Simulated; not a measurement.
**From PBEsol to G0W0: Ge3H (hydrogen-terminated (111) film, 6 layers)**

How far does one-shot GW move the PBEsol gap of Ge3H (hydrogen-terminated (111) film, 6 layers)?

Calculated with an electronic-structure code; PBEsol, then G0W0 on it, plane waves, PAW.

### 1. The starting structure

The cell holds 8 atoms: 6 Ge and 2 H. Cell: a = 4.001 Å, b = 4.001 Å, c = 48.100 Å, α = 90.0°, β = 90.0°, γ = 120.0°. It derives from Ge. Vacuum lies along c.

The start is a generated structure, not a measured one. The Coulomb interaction is cut off across the vacuum.

The logs state that the PAW files were generated under PBE.

### 2. Relaxing the structure

The structure is relaxed first.

This step: DFT, PBEsol, plane waves, PAW; PAW set soft_1.

File input.yaml:

```yaml
crystal:
  lattice:
    - [4.000810168, 0.0, 0.0]
    - [-2.000405084, 3.4648032412, 0.0]
    - [0.0, 0.0, 48.1]
  atoms:
    - { symbol: Ge, position: [0.333333333, 0.666666667, 0.4235971143] }
    - { symbol: Ge, position: [0.0, 0.0, 0.4405755333] }
    - { symbol: Ge, position: [0.0, 0.0, 0.4915107901] }
    - { symbol: Ge, position: [0.666666667, 0.333333333, 0.5084892099] }
    - { symbol: Ge, position: [0.666666667, 0.333333333, 0.5594244667] }
    - { symbol: Ge, position: [0.333333333, 0.666666667, 0.5764028857] }
    - { symbol: H, position: [0.333333333, 0.666666667, 0.3913725824] }
    - { symbol: H, position: [0.333333333, 0.666666667, 0.6086274176] }
  periodic: [true, true, false]
kpoints:
  mp_grid: { grid: [6, 6, 1] }
hamiltonian:
  xc: pbesol
  pseudopotentials: { kind: paw, paw: { folder: soft_1 }, xc_functional: pbe }
scf:
  occupations: { method: fermi_dirac, width: 0.02 }
relax:
  f_tol: 0.02
  max_steps: 100
```

The run is started by

```console
dft run input.yaml --threads 3 --pin off --max-ram 92160MiB --backend cuda --events-out ev --progress --plain --runs-dir out --devices 1 --max-vram 13GiB
```

Numbers of over 12 decimals in the logs are rounded to 6 here.

Output:

```text
GPUs: using 1 of 1 available (devices: 1).
Engine: dft, x86_64-unknown-linux-gnu
Pseudopotentials: kind: paw
Pseudopotential: Ge, paw, valence charge 14, recommended cutoff 420 eV (normal), soft_1/Ge.paw
Pseudopotential: H, paw, valence charge 1, recommended cutoff 420 eV (normal), soft_1/H.paw
Functional definition: PBEsol
  exchange = pbesol_x
  correlation = pbesol_c
device memory: the entry about to start is reckoned to put 5.0 GiB on a device that reports 45.0 GiB free (of which the cap on the GPU budget leaves the run 13.0 GiB)
GPU FFT provider: cuFFT
GPU libraries: cuBLAS 13.8.2, cuFFT 12.4.0, cuSOLVER 12.3.4
Crystal: 8 atoms, lattice volume = 666.763 Å³
Basis set: ecut = 420 eV, 13133 PW (Γ), exchange–correlation on 54×54×648 points (8 copies of the dense FFT grid, shifted against one another)
Bands: 52, of which v1, the nominal top of the filled ones, is band 43 counted from 1 (42 counted from 0)
Symmetry: 12 space group operations
Space group: P-3m1 (ITA 164), of the structure as read, at distance tolerance 8.7e-5 Å
k-points: 7 of 36
Non-local potential: Ge, projectors of the file, l = 0: 2, l = 1: 2, l = 2: 3, l = 3: 1
Non-local potential: H, projectors of the file, l = 0: 2, l = 1: 1
PAW form: soft (Blöchl's): semilocal exchange-correlation on the pseudo side does not see the compensation charge
PAW frozen core: Ge, regenerated for the run's functional, and the local potential with it (the file was generated under x = pbe(κ = 0.804, μ = 0.219515), c = pbe(β = 0.066725))
PAW one-centre angular grid: Ge, 590 points (default); XC on 64 Gauss nodes
PAW one-centre angular grid: H, 110 points (default); XC on 64 Gauss nodes
Initial density: superposition of atomic densities (neutral atoms: chi_scale 0, normalization atom)
Initial wavefunctions: pseudopotential atomic-orbital guess
GPU buffer pool allocated for 236196 grid points (all kernels)
GPU transforms: local potential and band sums: pruned to the plane-wave sphere, on 27×27×324
Functional: x = pbesol(κ = 0.804, μ = 0.123457), c = pbesol(β = 0.046)
iter 1 solved again at ethr=3.03e-3 eV; its pass at ethr=3.10e-3 eV (dr2=2.60e0 eV) is discarded
SCF iter   1: F=—  HF=-25552.315530 eV  |F-HF|=—  |Δ(HF+E_count)|=         —  Δρ=2.16e-2  dr2=2.60e0  ethr=3.03e-3  ⟨swp⟩=1.0  Hψ=2129  notcnv=0
preconditioner: auto → Resta (q_TF=auto, 1.939 Å⁻¹)  ε∞=1.4  [insulator: Δε(μ)=0.584 eV  Ē_g=22.055 eV  σ=0.020 eV  W_gap=1.00  n_scr=94 (ndim 8)  ℏωp=13.3 eV  f_vac=0.742  D(μ)=0.00/eV (n_scr^D=0)  ε∞_Penn≈1.4  vacuum switching on, ρ_ref=3.5e-2 e/Å³]
SCF iter   2: F=—  HF=-25551.776631 eV  |F-HF|=—  |Δ(HF+E_count)|=   5.39e-1  Δρ=9.72e-3  dr2=5.14e-1  ethr=3.02e-3  ⟨swp⟩=3.4  Hψ=538  notcnv=0
SCF iter   3: F=—  HF=-25551.722976 eV  |F-HF|=—  |Δ(HF+E_count)|=   5.37e-2  Δρ=2.49e-3  dr2=3.60e-1  ethr=5.98e-4  ⟨swp⟩=3.9  Hψ=665  notcnv=0  defer=27
SCF iter   4: F=—  HF=-25551.667015 eV  |F-HF|=—  |Δ(HF+E_count)|=   5.60e-2  Δρ=1.05e-3  dr2=6.31e-3  ethr=4.18e-4  ⟨swp⟩=4.1  Hψ=563  notcnv=0  defer=27
SCF iter   5: F=—  HF=-25551.667130 eV  |F-HF|=—  |Δ(HF+E_count)|=   1.15e-4  Δρ=3.11e-4  dr2=2.76e-4  ethr=7.34e-6  ⟨swp⟩=2.4  Hψ=549  notcnv=0  defer=27
SCF iter   6: F=—  HF=-25551.667200 eV  |F-HF|=—  |Δ(HF+E_count)|=   6.98e-5  Δρ=5.22e-5  dr2=1.52e-5  ethr=3.21e-7  ⟨swp⟩=3.0  Hψ=661  notcnv=0  defer=27
SCF iter   7: F=-25551.667201 eV  HF=-25551.667201 eV  |F-HF|=6.79e-8  |Δ(HF+E_count)|=   1.21e-6  Δρ=1.14e-5  dr2=8.41e-7  ethr=1.16e-8  ⟨swp⟩=6.0  Hψ=1436  notcnv=0
SCF 1 converged in 7 iterations: F = -25551.667201 eV  dr2 = 8.41e-7
  greatest PAW one-centre occupation: 0.998 electrons in one spin orbital (limit 2), on the Ge atom at site 5 (counted from 0), in its partial waves of l = 2
relax step   1: F+E_penalty+E_count = -25551.66720114 eV  Δ(F+E_penalty+E_count) = +0.000e0 eV  max|allowed force component| = 2.688e-1 eV/Å  Δτ_max = 0.0000 Å  (7 SCF iters, dr2 threshold 1.00e-5 eV, accepted)
[...]
relax step   2: F+E_penalty+E_count = -25551.67398983 eV  Δ(F+E_penalty+E_count) = -6.789e-3 eV  max|allowed force component| = 1.008e-1 eV/Å  Δτ_max = 0.0618 Å  (6 SCF iters, dr2 threshold 4.52e-6 eV, accepted)
[...]
relax step   3: F+E_penalty+E_count = -25551.67625711 eV  Δ(F+E_penalty+E_count) = -2.267e-3 eV  max|allowed force component| = 7.298e-3 eV/Å  Δτ_max = 0.0209 Å  (6 SCF iters, dr2 threshold 6.35e-7 eV, accepted)
[...]
relax step   4: F+E_penalty+E_count = -25551.67625712 eV  Δ(F+E_penalty+E_count) = -5.359e-9 eV  max|allowed force component| = 7.281e-3 eV/Å  Δτ_max = 0.0000 Å  (2 SCF iters, accepted)
SCF converged after 2 iterations
Free energy (F): -25551.676257 eV
Harris-Foulkes:  -25551.676257 eV  (|F-HF|=2.38e-9)
Internal energy: -25551.676257 eV  (E = F + TS)
E sigma→0 (E₀):  -25551.676257 eV
Entropy (-TS):   -0.000000 eV (-0.000 meV/atom)
Fermi energy:    -4.154208 eV
--- Per-component energies (eV) ---
  E_band       = -1984.561629
  E_kinetic    = 582.812895
  E_local      = -438893.962775  (includes V_loc(G=0)·N_el)
  E_nonlocal   = 1320.706680
  E_hartree    = 218587.896398
  E_xc         = -442.535201
  E_vxc        = -411.817133  (∫ρ·V_xc dr)
  E_paw        = -11839.150611  (= ΣΔE_a)
  E_vpaw       = -1758.051986  (= ΣTr[D̂ρ^β])
  E_aug_tail   = -0.001689  (compensation charges beyond the density's cutoff)
  E_ewald      = 205127.050418
  E_core_change = 5.507627  (= ΣΔE_core)
  E_smearing   = -0.000000  (= −TS)
  E_closure    = -0.000000  (closes the sum)
  Σ components = -25551.676257   (vs F -25551.676257, Δ=0.00e0)
--- Forces (eV/Å), atoms counted from 1 ---
  atom   1  Ge     0.00000000     0.00000000     0.00181605
  atom   2  Ge     0.00000000    -0.00000000     0.00728070
  atom   3  Ge     0.00000000     0.00000000    -0.00585846
  atom   4  Ge     0.00000000    -0.00000000     0.00585846
  atom   5  Ge     0.00000000     0.00000000    -0.00728070
  atom   6  Ge    -0.00000000    -0.00000000    -0.00181605
  atom   7  H     -0.00000000    -0.00000000    -0.00402569
  atom   8  H     -0.00000000     0.00000000     0.00402569
  max |Σ_I F_I| component: 4.63e-18 eV/Å
--- Relaxed structure (4 steps of the walk, 4 accepted, 0 SCFs on fresh bases) ---
  F+E_penalty+E_count = -25551.67625712 eV   max|allowed force component| = 7.281e-3 eV/Å
  cell:  # Å, volume = 666.7632 Å³
    - [4.000810, 0.0, 0.0]
    - [-2.000405, 3.464803, 0.0]
    - [0.0, 0.0, 48.1]
  atoms:
    - { symbol: Ge, position: [0.333333, 0.666667, 0.424464] }
    - { symbol: Ge, position: [4.62592927788795e-18, 1.3877787807814457e-17, 0.440714] }
    - { symbol: Ge, position: [4.62592927788795e-18, 1.3877787807814457e-17, 0.491501] }
    - { symbol: Ge, position: [0.666667, 0.333333, 0.508499] }
    - { symbol: Ge, position: [0.666667, 0.333333, 0.559286] }
    - { symbol: Ge, position: [0.333333, 0.666667, 0.575536] }
    - { symbol: H, position: [0.333333, 0.666667, 0.392185] }
    - { symbol: H, position: [0.333333, 0.666667, 0.607815] }
```

Wall time 13 s (1 × NVIDIA H100 80GB HBM3 (shared by 6 runs) with 3 threads of AMD EPYC 7R13 (Zen 3), shared host); peak memory 1 GiB.

Step by step:

| step | energy less that of the first step (eV) | largest force component (eV/Å) |
| --- | --- | --- |
| 1 | 0.0000 | 0.2688 |
| 2 | -0.0068 | 0.1008 |
| 3 | -0.0091 | 0.0073 |
| 4 | -0.0091 | 0.0073 |

Forces are held to the 12 operations that the run works with; a distortion that breaks them can't arise in this run.

The atoms that moved most (Å):

| atom | dx | dy | dz | length |
| --- | --- | --- | --- | --- |
| Ge1 | 0.000 | 0.000 | 0.042 | 0.042 |
| Ge6 | 0.000 | 0.000 | -0.042 | 0.042 |
| H7 | 0.000 | 0.000 | 0.039 | 0.039 |
| H8 | 0.000 | 0.000 | -0.039 | 0.039 |
| Ge5 | 0.000 | 0.000 | -0.007 | 0.007 |
| Ge2 | 0.000 | 0.000 | 0.007 | 0.007 |

### 3. Bands along the symmetry lines

Levels along a band path and on the mesh show where this functional puts the band edges.

The cell differs from the one that the last finished run ended in (c 48.100 → 43.900 Å).

File input.yaml:

```yaml
crystal:
  lattice:
    - [4.000810168, 0.0, 0.0]
    - [-2.000405084, 3.4648032412, 0.0]
    - [0.0, 0.0, 43.9]
  atoms:
    - { symbol: Ge, position: [0.3333333333, 0.6666666667, 0.4172375735] }
    - { symbol: Ge, position: [0.0, 0.0, 0.4350418714] }
    - { symbol: Ge, position: [0.0, 0.0, 0.4906877704] }
    - { symbol: Ge, position: [0.6666666667, 0.3333333333, 0.5093122296] }
    - { symbol: Ge, position: [0.6666666667, 0.3333333333, 0.5649581286] }
    - { symbol: Ge, position: [0.3333333333, 0.6666666667, 0.5827624265] }
    - { symbol: H, position: [0.3333333333, 0.6666666667, 0.3818705692] }
    - { symbol: H, position: [0.3333333333, 0.6666666667, 0.6181294308] }
  periodic: [true, true, false]
kpoints:
  mp_grid: { grid: [6, 6, 1] }
  band_path:
    path:
      - [0, 0, 0]
      - [0.5, 0, 0]
      - [0.3333333333333, 0.3333333333333, 0]
      - [0, 0, 0]
    npoints: 10
hamiltonian:
  xc: pbesol
  pseudopotentials: { kind: paw, paw: { folder: soft_1 }, xc_functional: pbe }
scf:
  occupations: { method: fermi_dirac, width: 0.02 }
  n_extra_bands: 6
output:
  eigenvalues: true
  forces: true
  stress: true
  write_density: true
  write_potential: true
  elf: true
  volumetric_format: npy
```

Output:

```text
[...]
GPUs: using 1 of 1 available (devices: 1).
[...]
GPU FFT provider: cuFFT
GPU libraries: cuBLAS 13.8.2, cuFFT 12.4.0, cuSOLVER 12.3.4
Crystal: 8 atoms, lattice volume = 608.543 Å³
Basis set: ecut = 420 eV, 11979 PW (Γ), exchange–correlation on 54×54×600 points (8 copies of the dense FFT grid, shifted against one another)
Bands: 49, of which v1, the nominal top of the filled ones, is band 43 counted from 1 (42 counted from 0)
Symmetry: 12 space group operations
[...]
k-points: 7 of 36
[...]
GPU buffer pool allocated for 218700 grid points (all kernels)
[...]
SCF iter   8: F=-25551.676238 eV  HF=-25551.676238 eV  |F-HF|=3.89e-8  |Δ(HF+E_count)|=   4.39e-7  Δρ=3.76e-6  dr2=8.61e-8  ethr=1.16e-10  ⟨swp⟩=23.3  Hψ=3904  notcnv=0
SCF 1 converged in 8 iterations: F = -25551.676238 eV  dr2 = 8.61e-8
[...]
NSCF: frozen V_eff on 31 k-points
WARN: The output density's exchange-correlation potential varies sharply where the density is thin. Do not read a vacuum level from v_tot or v_xc, or from such a field of the output density. On a cell that repeats whose density bears no net charge and no dipole along the vacuum's axis use v_es (v_loc + v_h of the components); under efield.dipole_correction with no amplitude use v_es + v_field, which holds any externa [...]
SCF converged after 8 iterations
Free energy (F): -25551.676238 eV
[...]
Internal energy: -25551.676238 eV  (E = F + TS)
E sigma→0 (E₀):  -25551.676238 eV
Entropy (-TS):   -0.000000 eV (-0.000 meV/atom)
Fermi energy:    -4.154057 eV
[...]
--- Forces (eV/Å), atoms counted from 1 ---
  atom   1  Ge    -0.00000000     0.00000000     0.00170509
  atom   2  Ge     0.00000000    -0.00000000     0.00725270
  atom   3  Ge     0.00000000     0.00000000    -0.00582513
  atom   4  Ge     0.00000000    -0.00000000     0.00582513
  atom   5  Ge    -0.00000000     0.00000000    -0.00725270
  atom   6  Ge    -0.00000000    -0.00000000    -0.00170509
  atom   7  H      0.00000000    -0.00000000    -0.00397850
  atom   8  H      0.00000000     0.00000000     0.00397850
  max |Σ_I F_I| component: 1.85e-17 eV/Å
--- 2D stress c σ (N/m, compression-positive) ---
        0.367624       0.000000       0.000000
        0.000000       0.367624       0.000000
        0.000000       0.000000       0.000000
  P = ½ c Tr σ = 0.3676 N/m
--- Band table (eV; the first three rows and the last of 7) ---
  k-point 0: bands = [... 39 lower, -4.9652, -4.9652, -4.4001, -4.4001, -3.9219, -3.5613, -3.5205, -1.4739, ... 2 higher]
  k-point 1: bands = [... 39 lower, -5.9979, -5.5896, -5.4892, -4.8576, -2.6155, -2.5112, -2.3987, -1.5101 (-1.5101°), ... 2 higher]
  k-point 2: bands = [... 39 lower, -6.7629, -6.2274, -6.0905, -5.5646, -3.2090, -3.0231, -2.7036, -1.8395, ... 2 higher]
  k-point 6: bands = [... 39 lower, -8.1006, -7.5097, -6.7625, -6.7625, -1.9700, -1.9700, -1.7983, 0.0300, ... 2 higher]
  ° read free of the cell's end (the report's vacuum.weakly_bound_levels)
```

Run time: 14 s. Hardware: 1 × NVIDIA H100 80GB HBM3 (shared by 6 runs) with 3 threads; peak memory 1.1 GiB; 17 s of CPU time.

This step gave:

| Property | Result |
| --- | --- |
| filled bands | 43 |
| gap | 0.4783 eV |
| valence top at | Γ |
| conduction bottom at | Γ |
| least direct gap | 0.4783 eV |
| cell height | 43.90 Å |
| thickness between outer atoms | 10.37 Å |
| ionisation potential (top face) | 4.400 eV |
| electron affinity (top face) | 3.922 eV |

Over mesh and path the gap is 0.478 eV, direct, at k = Γ. The program's warnings for this run: xc potential rough in thin density.

The electronic bands at the labelled points (eV, zero at the top of the highest nominally filled band):

| point | band 40 | band 41 | band 42 | band 43 | band 44 | band 45 | band 46 | band 47 |
| --- | --- | --- | --- | --- | --- | --- | --- | --- |
| Γ | -0.57 | -0.57 | 0.00 | 0.00 | 0.48 | 0.84 | 0.88 | 2.93 |
| halfway | -2.02 | -1.49 | -1.41 | -0.84 | 1.50 | 1.57 | 1.90 | 3.05 |
| M | -2.65 | -2.12 | -1.99 | -1.45 | 1.05 | 1.22 | 1.57 | 1.78 |
| halfway | -3.18 | -3.02 | -2.39 | -1.94 | 1.97 | 2.33 | 2.84 | 3.00 |
| K | -3.70 | -3.11 | -2.36 | -2.36 | 2.43 | 2.43 | 2.60 | 4.43 |
| halfway | -2.51 | -2.11 | -2.05 | -1.22 | 2.48 | 2.63 | 2.90 | 3.28 |
| Γ | -0.57 | -0.57 | 0.00 | 0.00 | 0.48 | 0.84 | 0.88 | 2.93 |

Electrostatic potential energy in the ca plane at fractional y = 0.667, with atoms of Ge and H within 0.2 Å of it. With pseudopotentials it is smooth inside the atoms' cores, unlike the true potential.

Values in eV, 6 rows by 16 columns, each cell a mean:
```
 -5  -4  -4  -8  -5  -3  -6  -3  -1   0   0   0   0   0   0   0
 -5  -4  -3  -7  -5  -2  -5  -3  -1   0   0   0   0   0   0   0
-13  -3  -2  -3  -2  -2  -8 -16  -4  -1   0   0   0   0   0   0
-23  -4  -1  -1  -1  -2 -17 -24 -18  -7   0   0   0   0   0   0
-22  -4  -1  -1  -1  -1 -15 -25 -14  -5   0   0   0   0   0   0
 -9  -3  -2  -3  -3  -2  -6 -10  -2   0   0   0   0   0   0   0
```
Columns run along c (16.0 Å, from fractional 0.42 to 0.78 of the cell; values clipped at the 3rd and 97th percentile), rows up along a (4.0 Å). Atoms in or near the plane, at fractional coordinates: Ge at (0.58, 0.33), H at (0.62, 0.33).

Valence density in the ca plane at fractional y = 0.667, with atoms of Ge and H within 0.2 Å of it. It is the smooth field of the valence electrons, not physical close to the nuclei.

Ten steps, logarithmic in the rise over the least value, from '0' (0 e/Å³) to '9' (27 e/Å³), each cell a mean:
```
00000000000000000000000001110000111111000011
00000000000000000000000001110000112211000111
00000000000000000000000001110000111111000011
00000000000000000000000011110000011110000011
00000000000000000000001122110000000000000012
00000000000000000001122355310000000000000013
00000000000000000001333699510000000000000125
00000000000000000002333699510000000000000125
00000000000000000001122366310000000000000013
00000000000000000000011122210000000000000012
00000000000000000000000011110000011110000011
```
Columns run along c (16.0 Å, from fractional 0.22 to 0.58 of the cell), rows up along a (4.0 Å). Atoms in or near the plane, at fractional coordinates: Ge at (0.42, 0.33), H at (0.38, 0.33).

[end of part 1 of 2]

[Paths, hosts, dates, memory and timing lines, banners, echoed tables and standing remarks are left out of the program output.]

[Logs are printed without paths, hosts, clocks, repeated set-up lines and the standing remarks that a program may print on its own settings, such as how far it seeks lower states.]

[Runs of the session that timed out or met a known fault of the program may be left out.]

[Cells called generated may have been cut or substituted from an entry of the Crystallography Open Database or the Materials Project.]

[Hosts, paths, dates, database ids (printed as entryN), source tags and the programs' standing remarks are cut or masked in the printed files.]
